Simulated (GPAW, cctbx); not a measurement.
## ZnSe with N on a Se site: deformation density and structure factors from DFT

Question: by how much does bonding change the X-ray structure factors of ZnSe with N on a Se site, and what does a routine refinement make of it?

The cell is our own: ZnSe with N on a Se site, neutral, in a cell of 16 atoms, repeated periodically, so this is a dense ordered array of defects; cell and atoms are relaxed. All numbers below are calculated.

## Step 1: Find the equilibrium geometry

The density hangs on the geometry, so cell and atoms are relaxed first, with the symmetry held. The cutoff is set higher than for the density because stress converges slowly with plane waves.

Settings: GPAW 26.7.0, PBE, 900 eV, 2×2×2 k-points, Fermi–Dirac width 0.1 eV, spin-polarised, BFGS to 0.04 eV/Å.

```console
$ OMP_NUM_THREADS=1 mpirun -n 4 gpaw python run.py > gpaw.log
```

```text
BFGS:    0      -48.261479        1.282631
BFGS:    1      -48.360209        1.252453
BFGS:    2      -49.140009        1.224638
BFGS:    3      -49.844111        0.833731
...
BFGS:   15      -50.404589        0.071713
BFGS:   16      -50.406378        0.050583
BFGS:   17      -50.407058        0.021032
cell  7.8995 7.8995 7.8995  60.00 60.00 60.00
volume 348.560 A^3, largest force 0.012 eV/A, largest stress 0.04 GPa
```

After 17 steps the volume has changed by -7.8 % and the energy by -2.146 eV; the largest stress left is 0.04 GPa. It took 68 min on 4 cores of Arm Neoverse N1 (shared host), peak memory 3.2 GiB.

Shortest distances after relaxation: N–Zn 1.998 Å, Se–Zn 2.437 Å, Zn–Zn 3.262 Å, Se–Se 3.868 Å.

Relaxed structure: F-43m (no. 216), a = 11.1715 Å, b = 11.1715 Å, c = 11.1715 Å, α = 90.00°, β = 90.00°, γ = 90.00°.

```csv
atom,mult.,x,y,z
Se1,24,1/4,1/4,0.5052
Se2,4,1/2,0,0
Zn1,16,0.3968,0.1032,0.6032
Zn2,16,0.3723,0.8723,0.8723
N1,4,0,0,0
```

## Step 2: The all-electron density

X-rays see the whole electron density, so the PAW density is rebuilt with its core regions. Subtracting spherical free atoms from the same code cancels the cores and leaves the deformation density Δρ, the part due to bonding.

Settings: PBE, 550 eV, 3×3×3 k-points, Fermi–Dirac width 0.1 eV, spin-polarised; supercell of 16 atoms.

```console
$ OMP_NUM_THREADS=1 mpirun -n 4 gpaw python run.py > gpaw.log
```

```text
|iter:   1|       0s |  -53.857594 | +1.13 |       |  +0.7722|
|iter:   2|      14s |  -52.962070 | -0.00 | -1.16 |  +0.7390|
|iter:   3|      25s |  -50.551497 | +0.03 | -1.22 |  +0.4394|
...
|iter:  16|     174s |  -50.417350c| -6.23 | -5.75c|  -0.0001|
|iter:  17|     188s |  -50.417350c| -6.72 | -5.98c|  -0.0001|
|iter:  18|     199s |  -50.417350c| -7.75c| -6.15c|  -0.0000|
```

```text
grid (90, 90, 90)  electrons 485.000  moved by bonding 3.189 e
deformation density beyond 0.5 A of the nuclei: max 0.188, min -0.133 e/A^3
```

Deformation density in a plane through the shortest contact of the N atom at the origin, in 0.01 e/Å³ (clipped at ±99); x from -1.6 to 3.6 Å, y from 2.4 down to -2.4 Å:

```text
  1  -6  -7  -5  -5  -5  -3  -2  -1  -1  -1  -1  -1  -1  -1  -1
 -2  -5   .   .  -2  -5  -3  -2  -1  -1  -1  -1  -1  -1  -1  -1
 -3  -4   .   .  -6  -5  -3  -2  -1  -2  -2  -1  -1   0   0   0
 -2  -6  -7  -9  -3   2   2   0  -1  -3  -3  -3  -1   0   0   0
 -2  -1   2  11  17  13   8   4   0  -5  -5  -6  -4  -1   0   0
 -1   1   6  10  16   .  10  12  -1  -7   .  -1  -7  -4  -1  -1
  0   1   5   4   .   .  18  17  -2  -8   .   .  -7  -6  -2  -1
 -1   1   5   7   9   .   9  11  -1  -7   .   2  -7  -4  -1   0
 -1   0   3   7   8   5   5   3  -1  -5  -5  -5  -1   3   3   1
 -1  -1   0   1   2   1   1   0  -1  -2  -1   3   7   8   6   2
 -1  -1  -1  -1  -1  -1  -1  -1  -1  -1   1   3   6   5   3   2
 -1  -1  -1  -1  -1  -1  -1  -1  -1  -1   0   0  -2   .   .   .
 -1  -1  -1  -1  -1  -1  -1  -1  -1   0   0  -1  -4   .   .   .
```

Atoms in or within 0.15 Å of the plane: Se (3.3, -2.2), Zn (2.0, 0.0), Zn (-0.7, 1.9), N (0.0, 0.0) Å. Dots mark points within about 0.45 Å of a nucleus; large values next to them are atomic features.

Along the shortest contact from the N atom at the map's origin, N–Zn at 2.00 Å, Δρ is +0.10 e/Å³ at the midpoint; the highest value on the line, +0.19, lies at the edge of the range, 0.5 Å from N, and is an atomic rather than a bond feature: the build-up leans to one atom, as in a polar bond or on the flank of an anion. At the midpoints of other shortest contacts it is +0.09 (Se–Zn, 2.44 Å) and +0.04 (Zn–Zn, 3.26 Å) e/Å³. Point values carry grid noise of about 0.01 e/Å³. The moments given at the start die out. The run needed 18 iterations, 4.2 min.

Voronoi charges that stand out: N16 -0.498, Zn11 +0.207, Zn13 +0.207, Zn14 +0.207, Zn15 +0.207, Zn8 +0.300 e; medians by element: Se -0.218, Zn +0.254, N -0.498 e.

## Step 3: Structure factors

The Fourier components of Δρ, added to those of the free atoms, give the static X-ray structure factors; the Mott–Bethe relation turns them into the Fourier components V of the potential that fast electrons feel.

```text
static structure factors of the conventional cell: F in electrons, V (Mott-Bethe) in volts
   h  k  l      d  |F| table  |F| free   |F| DFT   change   |V| free  |V| DFT  change %
   1  1  1  6.4499    50.853    50.897    50.731   -0.165     0.282    0.305      8.0
   0  2  0  5.5858     3.992     4.007     3.941   -0.066     0.071    0.078      9.5
   0  2  2  3.9497    64.930    65.061    64.220   -0.840     0.319    0.362     13.5
   1  3  1  3.3683    42.913    43.105    42.293   -0.812     0.181    0.211     16.8
   2  2  2  3.2249  1147.996  1147.963  1150.649    2.686     6.624    6.524     -1.5
   0  4  0  2.7929    55.624    57.436    62.655    5.219     0.805    0.671    -16.6
   1  3  3  2.5629   202.654   202.469   201.077   -1.392     0.939    0.969      3.2
   0  4  2  2.4980   164.577   164.492   163.352   -1.140     0.742    0.766      3.2
   2  4  2  2.2804   192.531   191.990   190.973   -1.017     0.872    0.889      1.9
   3  3  3  2.1500   251.063   250.027   249.260   -0.767     1.191    1.203      0.9
   1  5  1  2.1500   272.137   271.307   270.415   -0.892     1.213    1.227      1.1
   0  4  4  1.9749  1326.125  1322.266  1320.215   -2.051     6.168    6.194      0.4
   1  5  3  1.8883   133.384   132.827   132.226   -0.601     0.526    0.533      1.3
   2  4  4  1.8619    95.427    94.932    94.527   -0.405     0.402    0.406      1.0
```

The largest X-ray change is +5.22 e on 040, 9.1 % of |F|. For electrons V goes as (Z − F)/g², so a change of F counts against Z − F, which is small at low angle and wherever the atoms' terms cancel: |V| of 131 moves by +16.8 % (0.18 to 0.21 V) against -1.9 % in |F|. The last three rows still change by up to 2.05 e; the table stops while the angles are still low. The tabulated Hartree–Fock atoms differ from the free DFT atoms by up to 3.85 e, so the choice of reference atom matters too.

The weak rows with an odd index exist only through the defect array; among them the largest relative change is on 131, which goes from 43.10 to 42.29 e (-1.9 %).

## Step 4: What a spherical-atom refinement makes of it

Routine crystallography fits spherical atoms. To see the bias, intensities are simulated from tabulated atoms plus the DFT change ΔF, so that bonding alone can misfit (16144 reflections of the full sphere, merged to the counts below, to 0.45 Å, 0.5 % proportional noise plus counting noise, assumed isotropic U as listed, Δρ smeared by the mean U) and refined with cctbx over different ranges.

```csv
range,data,R1,GooF,U Se1 (true 0.0054),U Se2 (true 0.0054),U Zn1 (true 0.0056),U Zn2 (true 0.0056),largest shift (Å),"Δρ max, min (e/Å³)"
all data,857,0.0048,0.99,0.0054,0.0054,0.0056,0.0056,0.0002,"0.33, -0.21"
"low resolution, d > 0.84",158,0.0032,1.09,0.0054,0.0053,0.0054,0.0055,0.0002,"0.11, -0.09"
"high order, d < 0.75",643,0.0058,0.94,0.0054,0.0054,0.0056,0.0056,0.0002,"0.23, -0.15"
"occupancies free, d > 0.7",256,0.0034,1.07,0.0054,0.0055,0.0056,0.0056,0.0004,"0.10, -0.14"
```

With all data GooF is 0.99, so at this noise the bonding hardly shows; the top residual peak lies 0.82 Å from N and 1.89 Å from Zn. No U is off by more than 3 s.u. at low resolution. With Se1 held at 1 and the scale free, the other occupancies refine to Se2 1.003(0.002), Zn1 0.999(0.001), Zn2 0.999(0.001) and N1 1.032(0.013), within three s.u. of full.

## Step 5: Answer

Bonding moves 3.19 e in the primitive cell of ZnSe with N on a Se site and changes the structure factors of the conventional cell in the table above by at most 5.22 e (040, 9.1 %). The shortest bond, N–Zn, has Δρ = +0.10 e/Å³ at its midpoint, on a slope that rises towards one atom. With all data GooF is 0.99, so at this noise the bonding hardly shows. Limits: static density, frozen cores, no spin–orbit coupling; a small neutral cell, so defects interact.

[Outputs are excerpts: Python notices, other lines and further rows are left out; steps that failed or that the build refused (PBEsol, TPSS) are not shown.]

[Logs are printed without paths, hosts, clocks, repeated set-up lines and the standing remarks that a program may print on its own settings, such as how far it seeks lower states.]
